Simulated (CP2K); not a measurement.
# Core excitations of propanoic acid, part 2 of 2

Where do the core excitations of propanoic acid lie (O K edge), and which settings decide that?

CP2K 2026.2; core excitations of propanoic acid by linear-response TDDFT with core-valence separation.

So far. Step 2 (Geometry): The optimisation converged. Bond lengths (Å): C1–C2 1.539, C2–C3 1.509, C3–O4 1.379, C3–O5 1.221, C–H 1.096 to 1.098, O–H 0.980. Step 4 (GW2X correction, O K edge): Against PBEh(45%) in aug-cc-pVDZ, the leading lines move by +5.27 eV (O4, to 536.10) and +4.95 eV (O5, to 532.41).

## 5. Another functional, O K edge

Level of this step: core excitations by linear-response TDDFT with core-valence separation, all-electron GAPW, BHandHLYP (CP2K).

Changed: functional from PBEh(45%) to BHandHLYP.

Input file run.inp:

```
&GLOBAL
  PROJECT mol
  RUN_TYPE ENERGY
  PRINT_LEVEL LOW
  PREFERRED_DIAG_LIBRARY SCALAPACK
&END GLOBAL
&FORCE_EVAL
  &DFT
    BASIS_SET_FILE_NAME EMSL_BASIS_SETS
    POTENTIAL_FILE_NAME POTENTIAL
    AUTO_BASIS RI_XAS MEDIUM
    CHARGE 0
    &MGRID
      CUTOFF 300
      REL_CUTOFF 50
      NGRIDS 5
    &END MGRID
    &QS
      METHOD GAPW
    &END QS
    &POISSON
      PERIODIC NONE
      PSOLVER WAVELET
    &END POISSON
    &SCF
      SCF_GUESS ATOMIC
      EPS_SCF 1.0E-07
      MAX_SCF 60
    &END SCF
    &XC
      &XC_FUNCTIONAL
        &HYB_GGA_XC_BHANDHLYP
        &END HYB_GGA_XC_BHANDHLYP
      &END XC_FUNCTIONAL
      &HF
        FRACTION 0.5
        &MEMORY
          MAX_MEMORY 3600
        &END MEMORY
      &END HF
    &END XC
    &XAS_TDP
      &DONOR_STATES
        DEFINE_EXCITED BY_INDEX
        ATOM_LIST 4 5
        STATE_TYPES 1s 1s
        N_SEARCH 5
        LOCALIZE
      &END DONOR_STATES
      TAMM_DANCOFF T
      N_EXCITED 30
      GRID O 150 200
      &KERNEL
        RI_REGION 3
        &XC_FUNCTIONAL
          &HYB_GGA_XC_BHANDHLYP
          &END HYB_GGA_XC_BHANDHLYP
        &END XC_FUNCTIONAL
        &EXACT_EXCHANGE
          FRACTION 0.5
        &END EXACT_EXCHANGE
      &END KERNEL
    &END XAS_TDP
    &LOCALIZE
    &END LOCALIZE
  &END DFT
  &SUBSYS
    &CELL
      ABC 13 13 13
      PERIODIC NONE
    &END CELL
    &TOPOLOGY
      &CENTER_COORDINATES
      &END CENTER_COORDINATES
    &END TOPOLOGY
    &COORD
      C    -1.287598    0.457135    0.178816
      C    -0.241774   -0.343076   -0.618314
      C     1.040735   -0.502099    0.160462
      O     1.817200    0.635432    0.095617
      O     1.374202   -1.485361    0.802431
      H    -1.512744   -0.035927    1.133571
      H    -2.221082    0.533753   -0.393142
      H    -0.930570    1.473003    0.389683
      H    -0.022633    0.166880   -1.566150
      H    -0.614691   -1.349824   -0.839600
      H     2.598955    0.450083    0.656626
    &END COORD
    &KIND C
      BASIS_SET aug-cc-pVDZ
      POTENTIAL ALL
    &END KIND
    &KIND O
      BASIS_SET aug-cc-pVDZ
      POTENTIAL ALL
    &END KIND
    &KIND H
      BASIS_SET aug-cc-pVDZ
      POTENTIAL ALL
    &END KIND
  &END SUBSYS
&END FORCE_EVAL
```

Command:

```bash
$ OMP_NUM_THREADS=2 cp2k.psmp -i run.inp -o run.out
```

Numbers of over 12 decimals in the logs are rounded to 6 here.

The log of the run:

```text
 [... SCF ...]
 Total energy:                                              -268.284411
 [...]
  # Start of calculations for donor state of type 1s for atom   4 of kind O
    The following localized MO(s) have been associated with the donor state(s)
    based on the overlap with the components of a minimal STO basis:
                                             Spin   MO index     overlap(sum)
                                                1          1          0.99665
[...]
Mulliken population analysis retricted to the associated MO(s) yields:
                                                  Spin  MO index     charge
                                                     1         2      0.996
    Calculations done:
    First singlet XAS excitation energy (eV):                529.844480
  !===========================================================================!
  !     End of TDDFPT driven X-rays absorption spectroscopy calculations      !
  !===========================================================================!
 ENERGY| Total FORCE_EVAL ( QS ) energy [hartree]           -268.284411
```

The job ended after 62 s (2 threads of Arm Neoverse V2, shared host; peak memory 1.7 GiB; 1.8 min of CPU time).

Against PBEh(45%) in aug-cc-pVDZ, the leading lines move by +0.19 eV (O4, to 531.02) and +2.38 eV (O5, to 529.84); the strength of O4's goes from 0.0160 to 0.0177. The next line of O4 over the strength cut lies 2.71 eV higher, against 0.52.

## 6. GW2X on another functional, O K edge

Changed: functional from PBEh(45%) to BHandHLYP and GW2X switched on. The orbitals of the earlier run with this functional and basis are copied in, so most of the SCF is skipped.

Input file run.inp:

```
&GLOBAL
  PROJECT mol
  RUN_TYPE ENERGY
  PRINT_LEVEL LOW
  PREFERRED_DIAG_LIBRARY SCALAPACK
&END GLOBAL
&FORCE_EVAL
  &DFT
    BASIS_SET_FILE_NAME EMSL_BASIS_SETS
    POTENTIAL_FILE_NAME POTENTIAL
    AUTO_BASIS RI_XAS MEDIUM
    CHARGE 0
    &MGRID
      CUTOFF 300
      REL_CUTOFF 50
      NGRIDS 5
    &END MGRID
    &QS
      METHOD GAPW
    &END QS
    &POISSON
      PERIODIC NONE
      PSOLVER WAVELET
    &END POISSON
    &SCF
      SCF_GUESS RESTART
      EPS_SCF 1.0E-07
      MAX_SCF 60
    &END SCF
    &XC
      &XC_FUNCTIONAL
        &HYB_GGA_XC_BHANDHLYP
        &END HYB_GGA_XC_BHANDHLYP
      &END XC_FUNCTIONAL
      &HF
        FRACTION 0.5
        &MEMORY
          MAX_MEMORY 3600
        &END MEMORY
      &END HF
    &END XC
    &XAS_TDP
      &DONOR_STATES
        DEFINE_EXCITED BY_INDEX
        ATOM_LIST 4 5
        STATE_TYPES 1s 1s
        N_SEARCH 5
        LOCALIZE
      &END DONOR_STATES
      TAMM_DANCOFF T
      N_EXCITED 30
      GRID O 150 200
      &KERNEL
        RI_REGION 3
        &XC_FUNCTIONAL
          &HYB_GGA_XC_BHANDHLYP
          &END HYB_GGA_XC_BHANDHLYP
        &END XC_FUNCTIONAL
        &EXACT_EXCHANGE
          FRACTION 0.5
        &END EXACT_EXCHANGE
      &END KERNEL
      &GW2X
      &END GW2X
    &END XAS_TDP
    &LOCALIZE
    &END LOCALIZE
  &END DFT
  &SUBSYS
    &CELL
      ABC 13 13 13
      PERIODIC NONE
    &END CELL
    &TOPOLOGY
      &CENTER_COORDINATES
      &END CENTER_COORDINATES
    &END TOPOLOGY
    &COORD
      C    -1.287598    0.457135    0.178816
      C    -0.241774   -0.343076   -0.618314
      C     1.040735   -0.502099    0.160462
      O     1.817200    0.635432    0.095617
      O     1.374202   -1.485361    0.802431
      H    -1.512744   -0.035927    1.133571
      H    -2.221082    0.533753   -0.393142
      H    -0.930570    1.473003    0.389683
      H    -0.022633    0.166880   -1.566150
      H    -0.614691   -1.349824   -0.839600
      H     2.598955    0.450083    0.656626
    &END COORD
    &KIND C
      BASIS_SET aug-cc-pVDZ
      POTENTIAL ALL
    &END KIND
    &KIND O
      BASIS_SET aug-cc-pVDZ
      POTENTIAL ALL
    &END KIND
    &KIND H
      BASIS_SET aug-cc-pVDZ
      POTENTIAL ALL
    &END KIND
  &END SUBSYS
&END FORCE_EVAL
```

The log of the run:

```text
 [... SCF ...]
 Total energy:                                              -268.284411
 [...]
  # Start of calculations for donor state of type 1s for atom   4 of kind O
    The following localized MO(s) have been associated with the donor state(s)
    based on the overlap with the components of a minimal STO basis:
                                             Spin   MO index     overlap(sum)
                                                1          1          0.99665
[...]
4                        0.000105
      Final GW2X shift for this donor MO (eV):   1.666464
    Calculations done:
    First singlet XAS excitation energy (eV):                531.510944
    Ionization potentials for XPS (GW2X):                    537.682039
  !===========================================================================!
  !     End of TDDFPT driven X-rays absorption spectroscopy calculations      !
  !===========================================================================!
 ENERGY| Total FORCE_EVAL ( QS ) energy [hartree]           -266.870514
```

Run time: 20 s. Hardware: 2 threads; peak memory 1.7 GiB; 35 s of CPU time.

The closing ENERGY line (-266.871 Ha) differs from the SCF total energy (-268.284 Ha); it is printed after the GW2X step and isn't used here.

Against PBEh(45%) in aug-cc-pVDZ, the leading lines move by +2.17 eV (O4, to 533.00) and +4.05 eV (O5, to 531.51). The next line of O4 over the strength cut lies 2.71 eV higher, against 0.52.

| atom | GW2X shift (eV) | core ionisation energy (eV) | leading line (eV) | term value (eV) |
| --- | --- | --- | --- | --- |
| O4 | 1.98 | 539.49 | 533.00 | 6.49 |
| O5 | 1.67 | 537.68 | 531.51 | 6.17 |

## 7. Another basis, O K edge

Changed: basis from aug-cc-pVDZ to 6-311G**.

Input file run.inp:

```
&GLOBAL
  PROJECT mol
  RUN_TYPE ENERGY
  PRINT_LEVEL LOW
  PREFERRED_DIAG_LIBRARY SCALAPACK
&END GLOBAL
&FORCE_EVAL
  &DFT
    BASIS_SET_FILE_NAME EMSL_BASIS_SETS
    POTENTIAL_FILE_NAME POTENTIAL
    AUTO_BASIS RI_XAS MEDIUM
    CHARGE 0
    &MGRID
      CUTOFF 300
      REL_CUTOFF 50
      NGRIDS 5
    &END MGRID
    &QS
      METHOD GAPW
    &END QS
    &POISSON
      PERIODIC NONE
      PSOLVER WAVELET
    &END POISSON
    &SCF
      SCF_GUESS ATOMIC
      EPS_SCF 1.0E-07
      MAX_SCF 60
    &END SCF
    &XC
      &XC_FUNCTIONAL
        &HYB_GGA_XC_PBEH
          _BETA 0.45
        &END HYB_GGA_XC_PBEH
      &END XC_FUNCTIONAL
      &HF
        FRACTION 0.45
        &MEMORY
          MAX_MEMORY 3600
        &END MEMORY
      &END HF
    &END XC
    &XAS_TDP
      &DONOR_STATES
        DEFINE_EXCITED BY_INDEX
        ATOM_LIST 4 5
        STATE_TYPES 1s 1s
        N_SEARCH 5
        LOCALIZE
      &END DONOR_STATES
      TAMM_DANCOFF T
      N_EXCITED 30
      GRID O 150 200
      &KERNEL
        RI_REGION 3
        &XC_FUNCTIONAL
          &HYB_GGA_XC_PBEH
            _BETA 0.45
          &END HYB_GGA_XC_PBEH
        &END XC_FUNCTIONAL
        &EXACT_EXCHANGE
          FRACTION 0.45
        &END EXACT_EXCHANGE
      &END KERNEL
    &END XAS_TDP
    &LOCALIZE
    &END LOCALIZE
  &END DFT
  &SUBSYS
    &CELL
      ABC 13 13 13
      PERIODIC NONE
    &END CELL
    &TOPOLOGY
      &CENTER_COORDINATES
      &END CENTER_COORDINATES
    &END TOPOLOGY
    &COORD
      C    -1.287598    0.457135    0.178816
      C    -0.241774   -0.343076   -0.618314
      C     1.040735   -0.502099    0.160462
      O     1.817200    0.635432    0.095617
      O     1.374202   -1.485361    0.802431
      H    -1.512744   -0.035927    1.133571
      H    -2.221082    0.533753   -0.393142
      H    -0.930570    1.473003    0.389683
      H    -0.022633    0.166880   -1.566150
      H    -0.614691   -1.349824   -0.839600
      H     2.598955    0.450083    0.656626
    &END COORD
    &KIND C
      BASIS_SET 6-311G**
      POTENTIAL ALL
    &END KIND
    &KIND O
      BASIS_SET 6-311G**
      POTENTIAL ALL
    &END KIND
    &KIND H
      BASIS_SET 6-311G**
      POTENTIAL ALL
    &END KIND
  &END SUBSYS
&END FORCE_EVAL
```

The log of the run:

```text
 [... SCF ...]
 Total energy:                                              -268.182924
 [...]
  # Start of calculations for donor state of type 1s for atom   4 of kind O
    The following localized MO(s) have been associated with the donor state(s)
    based on the overlap with the components of a minimal STO basis:
                                             Spin   MO index     overlap(sum)
                                                1          1          0.99920
[...]
Mulliken population analysis retricted to the associated MO(s) yields:
                                                  Spin  MO index     charge
                                                     1         2      1.000
    Calculations done:
    First singlet XAS excitation energy (eV):                526.825972
  !===========================================================================!
  !     End of TDDFPT driven X-rays absorption spectroscopy calculations      !
  !===========================================================================!
 ENERGY| Total FORCE_EVAL ( QS ) energy [hartree]           -268.182924
```

The job ended after 40 s (2 threads; peak memory 1.3 GiB).

Against PBEh(45%) in aug-cc-pVDZ, the leading lines move by -0.51 eV (O4, to 530.32) and -0.63 eV (O5, to 526.83). The next line of O4 over the strength cut lies 0.66 eV higher, against 0.52.

| atom | energy (eV) | states | strength, one atom |
| --- | --- | --- | --- |
| O4 (bonded to C and H) | 530.32 | 1 | 0.0164 |
|  | 530.98 | 1 | 0.0268 |
|  | 533.74 | 1 | 0.0277 |
|  | 534.40 | 1 | 0.0140 |
| O5 (bonded to C) | 526.83 | 1 | 0.0418 |
|  | 531.62 | 1 | 0.0031 |
|  | 532.78 | 1 | 0.0044 |
|  | 533.64 | 1 | 0.0046 |

## 8. A changed run, O K edge

In this try the input is made faulty on purpose, to show what that does.

Input file run.inp:

```
&GLOBAL
  PROJECT mol
  RUN_TYPE ENERGY
  PRINT_LEVEL LOW
  PREFERRED_DIAG_LIBRARY SCALAPACK
&END GLOBAL
&FORCE_EVAL
  &DFT
    BASIS_SET_FILE_NAME EMSL_BASIS_SETS
    POTENTIAL_FILE_NAME POTENTIAL
    AUTO_BASIS RI_XAS MEDIUM
    CHARGE 0
    &MGRID
      CUTOFF 60
      REL_CUTOFF 50
      NGRIDS 5
    &END MGRID
    &QS
      METHOD GAPW
    &END QS
    &POISSON
      PERIODIC NONE
      PSOLVER WAVELET
    &END POISSON
    &SCF
      SCF_GUESS ATOMIC
      EPS_SCF 1.0E-07
      MAX_SCF 60
    &END SCF
    &XC
      &XC_FUNCTIONAL
        &HYB_GGA_XC_PBEH
          _BETA 0.45
        &END HYB_GGA_XC_PBEH
      &END XC_FUNCTIONAL
      &HF
        FRACTION 0.45
        &MEMORY
          MAX_MEMORY 3600
        &END MEMORY
      &END HF
    &END XC
    &XAS_TDP
      &DONOR_STATES
        DEFINE_EXCITED BY_INDEX
        ATOM_LIST 4 5
        STATE_TYPES 1s 1s
        N_SEARCH 5
        LOCALIZE
      &END DONOR_STATES
      TAMM_DANCOFF T
      N_EXCITED 30
      GRID O 150 200
      &KERNEL
        RI_REGION 3
        &XC_FUNCTIONAL
          &HYB_GGA_XC_PBEH
            _BETA 0.45
          &END HYB_GGA_XC_PBEH
        &END XC_FUNCTIONAL
        &EXACT_EXCHANGE
          FRACTION 0.45
        &END EXACT_EXCHANGE
      &END KERNEL
    &END XAS_TDP
    &LOCALIZE
    &END LOCALIZE
  &END DFT
  &SUBSYS
    &CELL
      ABC 13 13 13
      PERIODIC NONE
    &END CELL
    &TOPOLOGY
      &CENTER_COORDINATES
      &END CENTER_COORDINATES
    &END TOPOLOGY
    &COORD
      C    -1.287598    0.457135    0.178816
      C    -0.241774   -0.343076   -0.618314
      C     1.040735   -0.502099    0.160462
      O     1.817200    0.635432    0.095617
      O     1.374202   -1.485361    0.802431
      H    -1.512744   -0.035927    1.133571
      H    -2.221082    0.533753   -0.393142
      H    -0.930570    1.473003    0.389683
      H    -0.022633    0.166880   -1.566150
      H    -0.614691   -1.349824   -0.839600
      H     2.598955    0.450083    0.656626
    &END COORD
    &KIND C
      BASIS_SET aug-cc-pVDZ
      POTENTIAL ALL
    &END KIND
    &KIND O
      BASIS_SET aug-cc-pVDZ
      POTENTIAL ALL
    &END KIND
    &KIND H
      BASIS_SET aug-cc-pVDZ
      POTENTIAL ALL
    &END KIND
  &END SUBSYS
&END FORCE_EVAL
```

The log of the run:

```text
 [... SCF ...]
 Total energy:                                              -265.839335
 [...]
  # Start of calculations for donor state of type 1s for atom   4 of kind O
    The following localized MO(s) have been associated with the donor state(s)
    based on the overlap with the components of a minimal STO basis:
                                             Spin   MO index     overlap(sum)
                                                1          2          0.99524
[...]
Mulliken population analysis retricted to the associated MO(s) yields:
                                                  Spin  MO index     charge
                                                     1         1      0.996
    Calculations done:
    First singlet XAS excitation energy (eV):                537.858313
  !===========================================================================!
  !     End of TDDFPT driven X-rays absorption spectroscopy calculations      !
  !===========================================================================!
 ENERGY| Total FORCE_EVAL ( QS ) energy [hartree]           -265.839335
```

Elapsed: 32 s, on 2 threads; peak memory 1 GiB; 60 s of CPU time.

The input has a fault: the plane-wave cutoff is far too low. Against PBEh(45%) in aug-cc-pVDZ, the leading lines move by +3.96 eV (O4, to 534.79) and +10.40 eV (O5, to 537.86); the strength of O4's goes from 0.0160 to 0.0141.

| atom | energy (eV) | states | strength, one atom |
| --- | --- | --- | --- |
| O4 (bonded to C and H) | 534.79 | 1 | 0.0141 |
|  | 535.27 | 1 | 0.0177 |
|  | 536.92 | 1 | 0.0064 |
|  | 537.63 | 1 | 0.0036 |
| O5 (bonded to C) | 537.86 | 1 | 0.0395 |
|  | 542.32 | 1 | 0.0028 |
|  | 543.23 | 1 | 0.0016 |
|  | 543.92 | 1 | 0.0018 |

## 9. The O K edge level by level

| level | exact exchange (%) | O4 (eV) | O5 (eV) |
| --- | --- | --- | --- |
| PBEh(45%) | 45 | 530.83 | 527.46 |
| BHandHLYP | 50 | 531.02 | 529.84 |
| PBEh(45%) + GW2X | 45 | 536.10 | 532.41 |
| BHandHLYP + GW2X | 50 | 533.00 | 531.51 |

Leading lines.

## 10. Outcome

- O 1s ionisation energy, PBEh(45%) + GW2X: O4 539.74 and O5 537.91 eV
- O K edge, leading lines, PBEh(45%) + GW2X: O4 536.10 eV and O5 532.41 eV

With GW2X the ionisation energy of O4 follows the functional less (539.74 and 539.49 eV) than the term value does (3.64 and 6.49 eV). At the O K edge the leading line of O4 moves from 530.8 eV (PBEh(45%)) to 531.0 eV (BHandHLYP); with GW2X it lies at 536.1 eV (PBEh(45%)) and 533.0 eV (BHandHLYP). At PBEh(45%) + GW2X the leading lines run from O5 (bonded to C) to O4 (bonded to C and H) over 3.69 eV. Lines are vertical, at one geometry, with no vibrational structure. GW2X ionisation energies and lines can be off by 1 to 2 eV either way, and a good line position may hide errors that cancel. These values hold no scalar relativity, about 0.4 eV for O 1s. Rydberg lines, and the discretised continuum above threshold, depend on the basis and the box.

[Banner, clock and machine lines of the logs are left out without a mark of their own.]

[Logs are printed without paths, hosts, clocks, repeated set-up lines and the standing remarks that a program may print on its own settings, such as how far it seeks lower states.]

[Hosts, paths, dates, database ids (printed as entryN), source tags and the programs' standing remarks are cut or masked in the printed files.]
